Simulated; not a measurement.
# How settings change the result for liquid tetramethoxysilane at 280 K (105 atoms), part 2 of 2

One fixed geometry of liquid tetramethoxysilane at 280 K (105 atoms) is solved on a ladder of settings. A setting counts as converged where the r.m.s. difference of forces stays under 1 % of the r.m.s. force.

Kohn-Sham DFT, PBE+D3(BJ), PAW (set soft_2), plane waves.

The cell: 20 C, 20 O, 5 Si and 60 H. The network of contacts between molecules at the start is that of the classical potential that made the cell. The density was typed from a rule of thumb and may lie off the real one at this temperature. Only the Γ point is sampled, in a cell whose shortest periodic width is 11 Å.

So far. Step 6 (Cutoff 200 eV): Forces differ from the reference by 649 meV/Å r.m.s., 83 % of their size, far over a tolerance of 1 %; the energy by +1714 meV/atom, the pressure by +3.1 GPa and the gap by -0.16 eV. The setting is coarser than the default on purpose. Step 7 (A run with a doubtful setting): The fault in the input: a lattice typed in bohr (crystal.lattice). The fix is to type the lattice in Å.

## 9. What the reference run shows

The comparisons rest on this run, so its electronic structure is set out here.

Length of the force by element:

| element | coordination | atoms | mean length of the force (eV/Å) | spread | least | most |
| --- | --- | --- | --- | --- | --- | --- |
| C | all | 20 | 1.80 | 0.740 | 0.742 | 3.01 |
| H | all | 60 | 1.09 | 0.596 | 0.163 | 2.88 |
| O | all | 20 | 0.871 | 0.486 | 0.338 | 1.94 |
| Si | all | 5 | 1.01 | 0.315 | 0.612 | 1.45 |

Intrinsic-atomic-orbital charges by element:

| element | coordination | atoms | mean charge (e) | spread | least | most |
| --- | --- | --- | --- | --- | --- | --- |
| C | all | 20 | -0.304 | 0.019 | -0.341 | -0.263 |
| H | all | 60 | 0.175 | 0.0148 | 0.145 | 0.209 |
| O | all | 20 | -0.654 | 0.0065 | -0.669 | -0.642 |
| Si | all | 5 | 1.73 | 0.0094 | 1.72 | 1.74 |

Density of states as counts of states in windows of 1 eV (from the Fermi level), total and the larger projections:

```csv
from (eV),to (eV),total,O p,C p,H s,C s
-18,-14,0.0,0.0,0.0,0.0,0.0
-14,-13,23.6,4.0,0.7,6.7,9.2
-13,-12,16.4,2.5,0.5,4.8,6.4
-12,-10,0.0,0.0,0.0,0.0,0.0
-10,-9,10.0,3.8,2.6,1.4,0.4
-9,-8,28.8,12.0,9.6,3.9,0.3
-8,-7,38.8,11.7,17.4,8.1,0.1
-7,-6,42.3,12.4,19.4,8.9,0.1
-6,-5,0.1,0.0,0.0,0.0,0.0
-5,-4,17.5,9.2,3.1,3.5,0.0
-4,-3,42.7,27.0,5.8,7.3,0.0
-3,-2,19.8,15.3,1.5,2.6,0.0
-2,2,0.0,0.0,0.0,0.0,0.0
2,3,2.0,0.0,0.1,0.8,0.4
3,4,17.6,0.7,3.1,4.1,1.8
4,5,22.5,0.9,3.9,5.1,1.8
```

The curve was stored every 0.10 eV, coarse against its broadening of 0.08 eV, so these counts are rough.

Between -23 and -18 eV lie 40 more states.

The levels nearest the highest filled one (over half full), pooled over k-points and spins:

| level less the highest filled one (eV) | occupation |
| --- | --- |
| -0.189 | 2 |
| -0.149 | 2 |
| -0.116 | 2 |
| -0.0603 | 2 |
| -0.0372 | 2 |
| 0 | 2 |
| 5.14 | 0 |
| 5.81 | 0 |
| 5.86 | 0 |
| 5.92 | 0 |
| 6.00 | 0 |
| 6.03 | 0 |

Electrostatic potential energy in the ac plane at fractional y = 0.476, with atoms of Si and O and H and C within 0.2 Å of it. With pseudopotentials it is smooth inside the atoms' cores, unlike the true potential.

Ten even steps from '0' (-43 eV) to '9' (5 eV), each cell a mean:
```
999999999997101799999999999999
899999999998423788999999999998
699999999999852137634899999984
899999999998720004200599999998
999999999998730015422799999999
999999987899875457888999999999
999999941699998889999999999999
999999975899999999999999999999
999999999999999999999999999999
999999999999999999999999999999
799999999999999999999999999865
489999999999999999899999998400
488887889999999999899999998400
788643578999999999999999998535
987400168999999999999999998558
998510268999999899999999999999
997456789999999999999999999999
972017899999999999999999999999
982006899999999999999999999999
997532367999999999999999999999
999720035899999999999999999999
999631268999999999999999999999
998527899999989999999999999999
999889999998424999999999999999
```
Columns run along a (10.7 Å; values clipped at the 3rd and 97th percentile), rows up along c (10.7 Å). Atoms in or near the plane, at fractional coordinates: Si at (0.50, 0.83), O at (0.65, 0.84), O at (0.44, 0.97), H at (0.27, 0.71), C at (0.96, 0.49), O at (0.11, 0.24), C at (0.18, 0.13), H at (0.13, 0.06).

Valence density in the ac plane at fractional y = 0.476, with atoms of Si and O and H and C within 0.2 Å of it. It is the smooth field of the valence electrons, not physical close to the nuclei.

Ten steps, logarithmic in the rise over the least value, from '_' (0.0 e/Å³) to '@' (6.5 e/Å³), each cell a mean:
```
..______..________..--**@@@@@@++--........____________......
--::________________::++##%%##++--::--====::..____....::--==
==::..______________..--==++++====++**%%##++--..__....::--++
--..____________......::----::::==**%%@@@@##--..______..::--
..__________..::::::::::--==--::--++##%%%%**--..________....
____________::==++==--::--====------==++==--::..____________
__________..--++##++--::------::::....::......______________
____________::==++==::....::....____________________________
..__________....::....__________________________________....
--::..____________________________________________..::::----
++--::..__________________________......__________::--==++**
**==--::....::::::..____________..::::::..________::==****##
++==--------======::..________..::----::..________::==**####
==--------==++++==--..______..::::::::..__________..==**##**
::::--------==++==::..____..::----::....__________..--++++==
..::--====------::..______..::--::....______________..::::::
..--**##**++--::..__________......__________________________
::**%%@@%%**--::..__________________________________________
::**%%@@%%**==--::..________________________________________
..--**####****++++--..__________________________......______
__..--++**######**==..__________________________......______
__..--++####**++==::............__________________..________
__..--++**++==--::....::======::..__________________________
____..------....____::++##%%##==::..________________________
```
Columns run along a (10.7 Å), rows up along c (10.7 Å). Atoms in or near the plane, at fractional coordinates: Si at (0.50, 0.83), O at (0.65, 0.84), O at (0.44, 0.97), H at (0.27, 0.71), C at (0.96, 0.49), O at (0.11, 0.24), C at (0.18, 0.13), H at (0.13, 0.06).

Mean intrinsic-atomic-orbital charges: C -0.30, H +0.18, O -0.65, Si +1.73 e. The largest share in the top eV of filled states is O p (74 % of the projected weight), and in the lowest eV of empty states H s (40 % of the projected weight).

## 10. Structure statistics

These statistics describe the geometry on which the runs were made.

Density 1.03 g/cm³, 11.69 Å³ an atom.

Pair distribution functions g(r), in bins of 0.2 Å:

| r (Å) | total | H-H | H-C | H-O | H-Si | C-C | C-O |
| --- | --- | --- | --- | --- | --- | --- | --- |
| 1.00 | 2.89 | 0.00 | 13.25 | 0.00 | 0.00 | 0.00 | 0.00 |
| 1.20 | 1.59 | 0.00 | 7.30 | 0.00 | 0.00 | 0.00 | 0.00 |
| 1.40 | 0.87 | 0.00 | 0.00 | 0.00 | 0.00 | 0.00 | 11.99 |
| 1.60 | 0.84 | 0.59 | 0.00 | 0.00 | 0.00 | 0.00 | 0.00 |
| 1.80 | 1.45 | 4.43 | 0.00 | 0.00 | 0.00 | 0.00 | 0.00 |
| 2.00 | 1.01 | 0.15 | 0.00 | 4.42 | 0.00 | 0.00 | 0.00 |
| 2.20 | 0.40 | 0.32 | 0.00 | 1.33 | 0.00 | 0.00 | 0.00 |
| 2.40 | 0.26 | 0.52 | 0.00 | 0.41 | 0.00 | 0.00 | 0.00 |
| 2.60 | 0.92 | 0.47 | 0.06 | 0.85 | 1.38 | 0.00 | 0.00 |
| 2.80 | 0.94 | 0.56 | 0.31 | 1.29 | 4.11 | 0.00 | 0.74 |
| 3.00 | 0.84 | 0.78 | 0.59 | 1.10 | 1.82 | 0.00 | 1.64 |
| 3.20 | 0.73 | 0.58 | 0.95 | 0.75 | 0.80 | 0.00 | 1.66 |
| 3.40 | 0.81 | 0.90 | 0.95 | 0.61 | 1.10 | 0.41 | 1.37 |
| 3.60 | 0.98 | 1.08 | 0.87 | 0.88 | 2.69 | 0.76 | 1.02 |
| 3.80 | 1.07 | 0.94 | 1.30 | 1.03 | 0.79 | 2.02 | 1.61 |
| 4.00 | 1.30 | 1.26 | 1.69 | 1.38 | 0.72 | 1.67 | 1.69 |
| 4.20 | 1.18 | 1.21 | 1.19 | 1.52 | 0.83 | 2.06 | 0.41 |
| 4.40 | 1.21 | 1.25 | 1.38 | 1.14 | 0.68 | 2.90 | 0.81 |
| 4.60 | 1.15 | 1.19 | 1.23 | 1.07 | 1.00 | 2.17 | 0.64 |
| 4.80 | 1.21 | 1.26 | 1.60 | 0.99 | 0.50 | 1.06 | 0.69 |
| 5.00 | 0.98 | 0.96 | 1.17 | 0.91 | 1.11 | 0.88 | 0.98 |
| 5.20 | 0.94 | 0.97 | 1.03 | 0.81 | 1.02 | 0.54 | 1.05 |

Bonds by pair of elements; cutoffs follow the first minimum of g(r), held within bounds set by covalent radii, and pairs that aren't listed don't count as bonded:

| pair A-B | cutoff (Å) | bonds | mean length (Å) | spread (Å) | shortest (Å) | B about A | A about B |
| --- | --- | --- | --- | --- | --- | --- | --- |
| H-C | 1.34 | 60 | 1.09 | 0.033 | 1.03 | 1 | 3 |
| C-O | 1.73 | 20 | 1.43 | 0.016 | 1.39 | 1 | 1 |
| O-Si | 2.08 | 20 | 1.65 | 0.016 | 1.61 | 1 | 4 |

How many atoms have how many bonded neighbours:

```
element  mean   1   2   4
      C     4   0   0  20
      H     1  60   0   0
      O     2   0  20   0
     Si     4   0   0   5
```

Bond angles, per cent of each kind in bins of 5°:

| angle (°) | H-C-O | H-C-H | O-Si-O | C-O-Si |
| --- | --- | --- | --- | --- |
| 95–100 | 0.0 | 1.7 | 0.0 | 0.0 |
| 100–105 | 15.0 | 18.3 | 6.7 | 0.0 |
| 105–110 | 43.3 | 31.7 | 60.0 | 0.0 |
| 110–115 | 30.0 | 36.7 | 33.3 | 40.0 |
| 115–120 | 11.7 | 11.7 | 0.0 | 55.0 |
| 120–125 | 0.0 | 0.0 | 0.0 | 0.0 |
| 125–130 | 0.0 | 0.0 | 0.0 | 5.0 |

Bond angles (no mean is given where the spread exceeds 20°):

```
 angle  count  mean (°)  spread (°)
 H-C-O     60       110         4.2
 H-C-H     60       109         4.3
O-Si-O     30       109         2.5
C-O-Si     20       116         3.6
```

With the cutoffs above, all C atoms have 4, all H atoms have 1, all O atoms have 2 and all Si atoms have 4 bonded neighbours. The H-C-O angle averages 110° with a spread of 4°.

Local excerpt of 12 atoms (numbers count through the whole input) about C9, which bears the longest force; x, y, z are measured from there.

| atom | x | y | z | distance (Å) | bonds | intrinsic-atomic-orbital charge (e) | Fx | Fy | Fz (eV/Å) |
| --- | --- | --- | --- | --- | --- | --- | --- | --- | --- |
| C9 | 0.00 | 0.00 | 0.00 | 0.00 | 4 | -0.28 | 0.24 | 2.46 | 1.71 |
| H20 | -0.64 | -0.63 | -0.57 | 1.06 | 1 | 0.19 | -0.92 | -0.11 | -0.88 |
| H19 | 0.40 | -0.67 | 0.76 | 1.09 | 1 | 0.17 | 0.61 | 0.20 | 0.25 |
| H21 | -0.51 | 0.91 | 0.53 | 1.17 | 1 | 0.14 | 0.12 | -2.06 | -0.62 |
| O8 | 1.05 | 0.64 | -0.77 | 1.45 | 2 | -0.66 | -0.17 | -0.63 | -0.60 |
| Si3 | 0.40 | 1.69 | -1.88 | 2.56 | 4 | 1.73 | -0.35 | -0.29 | -0.41 |
| O4 | -0.95 | 0.96 | -2.52 | 2.86 | 2 | -0.65 | 1.34 | -0.75 | 1.15 |
| H80 | -2.64 | 1.54 | -0.05 | 3.06 | 1 | 0.17 | -1.18 | -0.46 | 0.03 |
| H39 | 0.89 | 0.42 | 3.04 | 3.20 | 1 | 0.17 | -0.58 | 0.22 | -0.15 |
| H34 | 0.27 | -2.50 | 2.07 | 3.25 | 1 | 0.16 | -0.15 | 0.30 | -0.05 |
| O2 | -0.02 | 3.08 | -1.15 | 3.29 | 2 | -0.65 | 0.07 | 0.59 | 0.21 |
| H97 | -0.98 | 3.01 | 1.04 | 3.33 | 1 | 0.17 | -0.87 | -0.20 | 1.06 |

The column of bonds counts only the pairs H-C within 1.34 Å, C-O within 1.73 Å, O-Si within 2.08 Å; other neighbours, such as metal atoms beside each other in a compound, aren't counted, and periodic images can show an atom twice.

## 11. Results

```
free energy per atom                             : -195.3869 eV/atom
pressure                                         : 1.711 GPa
r.m.s. force component                           : 0.7854 eV/Å
gap (highest filled to lowest empty level) : 5.136 eV
wall time of the 6 DFT runs                      : 3.7 min
```

No finished run tests a higher cutoff or a denser k-mesh on its own, so convergence there is open. Of the numerical variants, cutoff 200 eV (83 %) lies over 1 %. Among the changes of functional, dispersion, potentials or spin set against this reference, functional HSE06+D3(BJ) moves the forces most, by 200 meV/Å r.m.s. (26 %). The gap changes by +1.54 eV with HSE06 (besides, the parameters of the dispersion term change with the functional).

The highest filled and lowest empty levels differ by 5.14 eV (at Γ alone); a semilocal functional tends to put such gaps too low. In a disordered cell it changes from sample to sample and from frame to frame. With the cutoffs above, all C atoms have 4, all H atoms have 1, all O atoms have 2 and all Si atoms have 4 bonded neighbours.

**Limits.** The force components of 0.79 eV/Å r.m.s. come partly from thermal motion and partly from the difference between the classical potential and DFT, above all in bond lengths inside molecules. The pressure of 1.7 GPa is that of one thermal frame, in which the classical model's bond lengths enter as well as the volume, without the kinetic term and with the strain of bonds inside molecules.

Wall times in the study that this comes from, which may hold more runs than are used here (SiH12C4O4, 105 atoms, k-mesh 1×1×1), all on 4 threads of Arm Neoverse V2, shared host:

| run | level | cutoff | runs | wall time |
| --- | --- | --- | --- | --- |
| SCF and DOS | PBE+D3(BJ) | 420 eV | 2 | 11 to 12 s each |
| SCF and DOS | revPBE+D3(BJ) | 420 eV | 1 | 10 s |
| SCF and DOS | HSE06+D3(BJ) | 420 eV | 1 | 2.1 min |
| SCF and DOS (altered settings) | PBE+D3(BJ) | 200 eV | 1 | 4.7 s |
| SCF (altered settings) | PBE+D3(BJ) | 420 eV | 1 | 60 s |

[Logs are printed without paths, hosts, clocks, repeated set-up lines and the standing remarks that a program may print on its own settings, such as how far it seeks lower states.]

[Hosts, paths, dates, database ids (printed as entryN), source tags and the programs' standing remarks are cut or masked in the printed files.]
